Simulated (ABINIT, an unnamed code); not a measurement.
# AgF (F-43m): zone-centre phonons, part 2 of 2

Wanted: the vibrations of AgF (F-43m) at Γ, by two programs.

ABINIT 10.8.3; DFT LDA, scalar-relativistic, plane waves, PseudoDojo norm-conserving pseudopotentials.

So far. Step 3 (Self-consistent run for the response): The cell stands at -0.45 GPa: the relaxation ran with a smoothed and higher cutoff and on another k mesh. Step 4 (Zone-centre response): The acoustic modes at Γ come out as far as 3.2 cm⁻¹ from zero, where they should vanish, a small numerical error. The relaxed cell has a = 5.194 Å (conventional setting).

The structure was built from a prototype and need not be the compound's stable phase.

## 5. Modes with the sum rule

anaddb reads the merged derivatives and imposes the acoustic sum rule.

Contents of anaddb.abi:

```
ddb_filepath "gamma_DDB"
output_file "anaddb.abo"
outdata_prefix "anaddb"
asr 1
chneut 1
enunit 2
eivec 1
nph1l 1
qph1l 0.0 0.0 0.0 1.0
```

Contents of mrgddb.in:

```
gamma_DDB
merged
2
dfpt_gammao_DDB
gso_DDB
```

Command:

```console
> mrgddb < mrgddb.in > mrgddb.log
> OMP_NUM_THREADS=1 anaddb anaddb.abi > anaddb.log
```

anaddb.abo, the main output file:

```text
-outvars_anaddb: echo values of input variables ----------------------

 Miscellaneous information :
      enunit         2
       eivec         1
         asr         1
 First list of wavevector (reduced coord.) :
       nph1l         1
       qph1l
                     0.00000000E+00  0.00000000E+00  0.00000000E+00    1.000E+00

================================================================================

 read the DDB information and perform some checks

  ==== Info on the Cryst% object ====
 Real(R)+Recip(G) space primitive vectors, cartesian coordinates (Bohr,Bohr^-1):
 R(1)=  0.0000000  4.9072228  4.9072228  G(1)= -0.1018906  0.1018906  0.1018906
 R(2)=  4.9072228  0.0000000  4.9072228  G(2)=  0.1018906 -0.1018906  0.1018906
 R(3)=  4.9072228  4.9072228  0.0000000  G(3)=  0.1018906  0.1018906 -0.1018906
 Unit cell volume ucvol=  2.3634005E+02 bohr^3
 Angles (23,13,12)=  6.00000000E+01  6.00000000E+01  6.00000000E+01 degrees
 Time-reversal symmetry is present
 Reduced atomic positions [iatom, xred, symbol]:
    1)    0.0000000  0.0000000  0.0000000  Ag
    2)    0.2500000  0.2500000  0.2500000   F

 DDB file with 3 blocks has been read.

================================================================================

 Treat the first list of vectors

  Phonon wavevector (reduced coordinates) :  0.00000  0.00000  0.00000
 Phonon energies in Hartree :
   0.000000E+00  0.000000E+00  0.000000E+00  8.654304E-04  8.654304E-04
   8.654304E-04
 Phonon energies in meV     :
-  0.000000E+00  0.000000E+00  0.000000E+00  2.354956E+01  2.354956E+01
-  2.354956E+01
 Phonon frequencies in cm-1    :
-  0.000000E+00  0.000000E+00  0.000000E+00  1.899400E+02  1.899400E+02
-  1.899400E+02
 Phonon frequencies in Thz     :
-  0.000000E+00  0.000000E+00  0.000000E+00  5.694258E+00  5.694258E+00
-  5.694258E+00
 Phonon energies in Kelvin  :
-  0.000000E+00  0.000000E+00  0.000000E+00  2.732813E+02  2.732813E+02
-  2.732813E+02

 Eigendisplacements
 (will be given, for each mode : in cartesian coordinates
   for each atom the real part of the displacement vector,
   then the imaginary part of the displacement vector - absolute values smaller than 1.0d-7 are set to zero)
  Mode number    1   Energy    0.000000E+00
 Attention : low frequency mode.
   (Could be unstable or acoustic mode)
-  1  0.00000000E+00  0.00000000E+00 -2.07943931E-03
-     0.00000000E+00  0.00000000E+00  0.00000000E+00
-  2  0.00000000E+00  0.00000000E+00 -2.07944070E-03
-     0.00000000E+00  0.00000000E+00  0.00000000E+00
  Mode number    2   Energy    0.000000E+00
 Attention : low frequency mode.
   (Could be unstable or acoustic mode)
-  1  0.00000000E+00 -2.07943931E-03  0.00000000E+00
-     0.00000000E+00  0.00000000E+00  0.00000000E+00
-  2  0.00000000E+00 -2.07944070E-03  0.00000000E+00
-     0.00000000E+00  0.00000000E+00  0.00000000E+00
  Mode number    3   Energy    0.000000E+00
 Attention : low frequency mode.
   (Could be unstable or acoustic mode)
-  1  2.07943931E-03  0.00000000E+00  0.00000000E+00
-     0.00000000E+00  0.00000000E+00  0.00000000E+00
-  2  2.07944070E-03  0.00000000E+00  0.00000000E+00
-     0.00000000E+00  0.00000000E+00  0.00000000E+00
  Mode number    4   Energy    8.654304E-04
-  1  0.00000000E+00  0.00000000E+00 -8.72686734E-04
-     0.00000000E+00  0.00000000E+00  0.00000000E+00
-  2 -1.08947801E-07 -2.33185204E-07  4.95489453E-03
-     0.00000000E+00  0.00000000E+00  0.00000000E+00
  Mode number    5   Energy    8.654304E-04
-  1  0.00000000E+00 -8.72686734E-04  0.00000000E+00
-     0.00000000E+00  0.00000000E+00  0.00000000E+00
-  2  0.00000000E+00  4.95489453E-03  2.33184401E-07
-     0.00000000E+00  0.00000000E+00  0.00000000E+00
  Mode number    6   Energy    8.654304E-04
-  1  8.72686734E-04  0.00000000E+00  0.00000000E+00
-     0.00000000E+00  0.00000000E+00  0.00000000E+00
-  2 -4.95489454E-03  0.00000000E+00 -1.08949520E-07
-     0.00000000E+00  0.00000000E+00  0.00000000E+00

 Analysis of degeneracies and characters (maximum tolerance=1.00E-06 a.u.)
 For each vibration mode, or group of modes if degenerate,
 the characters are given for each symmetry operation (see the list in the log file).
 Symmetry characters of vibration mode #   1
       degenerate with vibration modes #   2 to    3
  3.0 -1.0 -1.0 -1.0  1.0 -1.0  1.0 -1.0  0.0  0.0  0.0 -0.0  1.0 -1.0 -1.0  1.0
  0.0  0.0  0.0 -0.0  1.0  1.0 -1.0 -1.0
 Symmetry characters of vibration mode #   4
       degenerate with vibration modes #   5 to    6
  3.0 -1.0 -1.0 -1.0  1.0 -1.0  1.0 -1.0  0.0 -0.0  0.0 -0.0  1.0 -1.0 -1.0  1.0
  0.0  0.0 -0.0 -0.0  1.0  1.0 -1.0 -1.0
-
```

This step gave:

```
highest optical zone-centre mode (no LO-TO term) : 189.9 cm⁻¹
lowest optical zone-centre mode                  : 189.9 cm⁻¹
```

No LO-TO term; unit eigenvectors of the mass-weighted matrix, from anaddb's displacements. The modes at Γ (shares of kinetic energy by element, %):

| mode | frequency (cm⁻¹) | symmetry | Ag % | F % |
| --- | --- | --- | --- | --- |
| 1 | 0.0 | acoustic | 85 | 15 |
| 2 | 0.0 | acoustic | 85 | 15 |
| 3 | 0.0 | acoustic | 85 | 15 |
| 4 | 189.9 | T2 | 15 | 85 |
| 5 | 189.9 | T2 | 15 | 85 |
| 6 | 189.9 | T2 | 15 | 85 |

Displacements in mode 5 (189.9 cm⁻¹), the largest set to 1:
```
Ag1  0.00 -0.18  0.00
F2   0.00  1.00  0.00
```

The rule moves no optical mode by more than 0.1 cm⁻¹.

## 6. A second program

A second program on the same cell, potentials, cutoff and meshes tests the implementation of the phonon response, not its convergence.

This step: DFT LDA, scalar-relativistic, plane waves, PseudoDojo norm-conserving pseudopotentials (unnamed code).

Contents of input.yaml:

```yaml
crystal:
  lattice:
    - [0.0, 2.596790476, 2.596790476]
    - [2.596790476, 0.0, 2.596790476]
    - [2.596790476, 2.596790476, 0.0]
  atoms:
    - { symbol: Ag, position: [0.0, 0.0, 0.0] }
    - { symbol: F, position: [0.25, 0.25, 0.25] }
kpoints:
  mp_grid: { grid: [12, 12, 12] }
hamiltonian:
  xc: lda
  pseudopotentials: { kind: nc, accuracy: standard }
scf:
  occupations: { method: gaussian, width: 0.27211 }
output:
  eigenvalues: true
basis:
  ecutwfc: 1061.244
phonons:
  method: dfpt
```

Command:

```console
> dft run input.yaml --threads 4 --pin off --max-ram 8192MiB --backend cpu --events-out ev --progress --plain --runs-dir out
```

The log of the run:

```text
Warning: basis.ecutwfc = 1061.244 eV is below the records' recommended 1170.089609 eV, and the density's cutoff is lower with it unless basis.ecutrho_ratio is high enough to keep the records' density cutoff: compare with a run at a higher cutoff
zone centre: on kpoints.mp_grid the ground state, and the responses unless they are solved on pairs of k-points, stand on 163 of the mesh's 1728 k-points, reduced under 8 symmetry operations, with k and −k counted as one. Each operation leaves every solved displacement unchanged or reverses it
Engine: dft, aarch64-unknown-linux-gnu
Pseudopotentials: kind: nc
Pseudopotential: Ag, nc, valence charge 19, recommended cutoff 1170.089609 eV (normal), Ag.nc.paw (PseudoDojo's, or run here from an input of PseudoDojo's; its table is named by hamiltonian.pseudopotentials.accuracy)
Pseudopotential: F, nc, valence charge 7, recommended cutoff 1142.878222 eV (normal), F.nc.paw (PseudoDojo's, or run here from an input of PseudoDojo's; its table is named by hamiltonian.pseudopotentials.accuracy)
Functional definition: SPW92
  exchange = slater_x
  correlation = pw_c
Crystal: 2 atoms, lattice volume = 35.022 Å³
Basis set: ecut = 1061.244 eV, 2733 PW (Γ), exchange–correlation on 80×80×80 points (8 copies of the dense FFT grid, shifted against one another)
Bands: 17, of which v1, the nominal top of the filled ones, is band 13 counted from 1 (12 counted from 0)
Symmetry: 24 space group operations
k-points: 163 of 1728 (irreducible under 8 space group operations, time reversal used)
Non-local potential: Ag, projectors of the file, l = 0: 2, l = 1: 2, l = 2: 2
Non-local potential: F, projectors of the file, l = 0: 2, l = 1: 2, l = 2: 1
Initial density: superposition of atomic densities (chi_scale 0.1, normalization cell, long waves kept (reshape's long-wave potential 0.00 eV rms))
Initial wavefunctions: pseudopotential atomic-orbital guess
Functional: x = slater, c = lda
SCF iter   1: F=—  HF=-4889.569387 eV  |F-HF|=—  |Δ(HF+E_count)|=         —  Δρ=2.42e-1  dr2=1.81e1  ethr=3.10e-3  ⟨swp⟩=5.9  Hψ=13324  notcnv=0
preconditioner: auto → Kerker (q_TF=auto, 2.596 Å⁻¹)  [metal: Δε(μ)=0.111 eV  Ē_g=13.630 eV  σ=0.272 eV  W_gap=0.23  n_scr=14 (ndim 8)  ℏωp=26.6 eV  f_vac=0.145  D(μ)=0.16/eV (n_scr^D=0)]
SCF iter   2: F=—  HF=-4885.436294 eV  |F-HF|=—  |Δ(HF+E_count)|=    4.13e0  Δρ=5.93e-2  dr2=7.58e-1  ethr=3.10e-3  ⟨swp⟩=3.2  Hψ=7536  notcnv=0
preconditioner: auto → none  [insulator: Δε(μ)=0.275 eV  Ē_g=13.662 eV  σ=0.272 eV  W_gap=0.52  n_scr=14 (ndim 8)  ℏωp=26.6 eV  f_vac=0.148  D(μ)=0.07/eV (n_scr^D=0)  ε∞_Penn≈4.8]
SCF iter   3: F=—  HF=-4885.168077 eV  |F-HF|=—  |Δ(HF+E_count)|=   2.68e-1  Δρ=2.68e-2  dr2=1.05e-1  ethr=2.92e-3  ⟨swp⟩=2.1  Hψ=6000  notcnv=0
SCF iter   4: F=—  HF=-4885.133729 eV  |F-HF|=—  |Δ(HF+E_count)|=   3.43e-2  Δρ=1.05e-2  dr2=1.75e-2  ethr=4.05e-4  ⟨swp⟩=2.7  Hψ=5906  notcnv=0
SCF iter   5: F=—  HF=-4885.126701 eV  |F-HF|=—  |Δ(HF+E_count)|=   7.03e-3  Δρ=1.43e-3  dr2=2.32e-4  ethr=6.74e-5  ⟨swp⟩=2.5  Hψ=4218  notcnv=0
SCF iter   6: F=—  HF=-4885.126621 eV  |F-HF|=—  |Δ(HF+E_count)|=   7.97e-5  Δρ=2.11e-4  dr2=1.06e-5  ethr=8.93e-7  ⟨swp⟩=2.5  Hψ=4868  notcnv=0
SCF iter   7: F=—  HF=-4885.126619 eV  |F-HF|=—  |Δ(HF+E_count)|=   1.79e-6  Δρ=2.81e-5  dr2=2.09e-7  ethr=4.09e-8  ⟨swp⟩=2.6  Hψ=4275  notcnv=0
SCF iter   8: F=—  HF=-4885.126620 eV  |F-HF|=—  |Δ(HF+E_count)|=   1.20e-6  Δρ=2.70e-6  dr2=1.08e-9  ethr=8.03e-10  ⟨swp⟩=2.1  Hψ=4550  notcnv=0
SCF iter   9: F=-4885.126620 eV  HF=-4885.126620 eV  |F-HF|=3.64e-12  |Δ(HF+E_count)|=  3.53e-10  Δρ=2.71e-7  dr2=4.54e-12  ethr=1.00e-12  ⟨swp⟩=7.2  Hψ=21086  notcnv=0
SCF 1 converged in 9 iterations: F = -4885.126620 eV  dr2 = 4.54e-12
DFPT response loops at Γ: preconditioner auto → none (partly filled bands, converged f_vac=0.185); β = 0.50; Broyden in place of MSR1
SCF converged after 9 iterations
Free energy (F): -4885.126620 eV
Harris-Foulkes:  -4885.126620 eV  (|F-HF|=3.64e-12)
Internal energy: -4885.114779 eV  (E = F + TS)
E sigma→0 (E₀):  -4885.120700 eV
Entropy (-TS):   -0.011842 eV (-5.921 meV/atom)
Fermi energy:    7.032379 eV
--- Per-component energies (eV) ---
  E_band       = -400.276412
  E_kinetic    = 1887.238977
  E_local      = -4462.245892  (includes V_loc(G=0)·N_el)
  E_nonlocal   = -138.847845
  E_hartree    = 1503.326992
  E_xc         = -772.926341
  E_vxc        = -693.075658  (∫ρ·V_xc dr)
  E_ewald      = -2901.660670
  E_smearing   = -0.011842  (= −TS)
  E_closure    = 0.000000  (closes the sum)
  Σ components = -4885.126620   (vs F -4885.126620, Δ=0.00e0)
--- Band table (eV; the first three rows and the last of 163) ---
  k-point 0: bands = [... 9 lower, 5.2418, 6.3971, 6.8059, 6.8059, 6.8059, 20.0220, 20.0220, 20.0220]
  k-point 1: bands = [... 9 lower, 5.2344, 6.4550, 6.7916, 6.7916, 6.8690, 19.2312, 20.0353, 20.0353]
  k-point 2: bands = [... 9 lower, 5.2226, 6.3102, 6.7448, 6.7448, 7.3505, 17.6613, 20.0449, 20.0449]
  k-point 162: bands = [... 9 lower, 5.1500, 5.5049, 5.6171, 6.3104, 13.5759, 13.6621, 15.6129, 15.9112]
--- Phonons (Γ-DFPT): 2 representative perturbations + reference, on 163 of 1728 k-points (Σ response iterations 6) ---
  k mesh reduced under 8 symmetry operations, with k and −k counted as one. Each operation leaves every solved displacement unchanged or reverses it
  ASR residual: 9.154e-5 → 0.000e0 eV/Å²; symmetrization residual: 2.754e-6 eV/Å²
  ASR residual per site (eV/Å²): 9.15e-5 8.41e-5
  Γ frequencies (cm⁻¹): 0.00 0.00 0.00 189.94 189.94 189.94
  non-analytic LO–TO correction: not included (Born effective charges unavailable; polar crystals: no LO–TO splitting at Γ)
```

Run time: 26 s. Hardware: 4 threads; peak memory 0.93 GiB.

Numbers from this step:

```
sum-rule residual before enforcement : 9.15e-5 eV/Å²
```

## 7. Side by side: ABINIT PseudoDojo and the unnamed code, PseudoDojo

Numbers from this step:

```yaml
root_mean_square_difference: 0 cm⁻¹
largest_difference: 0 cm⁻¹
```

Frequencies side by side, by row:

```
q (reciprocal lattice)  mode  ABINIT PseudoDojo (cm⁻¹)  unnamed, PseudoDojo (cm⁻¹)
                 0 0 0     1                         0                          0
                 0 0 0     2                         0                          0
                 0 0 0     3                         0                          0
                 0 0 0     4                     189.9                      189.9
                 0 0 0     5                     189.9                      189.9
                 0 0 0     6                     189.9                      189.9
```

At the zone centre the largest difference (acoustic modes at Γ apart) is 0.005 % of the highest mode.

## 8. Summary of results

```json
{"space group after relaxation": "F-43m", "volume per atom": "17.5 Å³", "highest optical zone-centre mode (no LO-TO term)": "189.9 cm⁻¹", "imaginary optical modes at the zone centre (no q mesh in this session)": "none", "largest difference from the unnamed code, PseudoDojo": "0 cm⁻¹"}
```

At the LDA level the optical modes of AgF (F-43m) at the zone centre lie at 190 cm⁻¹. The base run prints -0.45 GPa, mostly the error of a finite basis; the relaxation, with a smoothed and higher cutoff, had brought the cell to rest. ABINIT PseudoDojo and the unnamed code, PseudoDojo agree to 0.01 cm⁻¹ (0.005 % of the highest mode compared) on all solved modes but the acoustic ones at Γ, without the LO-TO term. These are harmonic frequencies at zero temperature: anharmonic shifts and linewidths and thermal expansion are left out. In a metal the frequencies hang on the k mesh and the smearing, most of all near Kohn anomalies. The unnamed code warns that the cutoff lies 9 % under the one recommended for these files; agreement at one cutoff is not convergence. The structure is a hypothetical one, built on a prototype.

[Host names and launcher messages were left out of these logs when they were recorded.]

[Logs are printed without paths, hosts, clocks, repeated set-up lines and the standing remarks that a program may print on its own settings, such as how far it seeks lower states.]

[Hosts, paths, dates, database ids (printed as entryN), source tags and the programs' standing remarks are cut or masked in the printed files.]
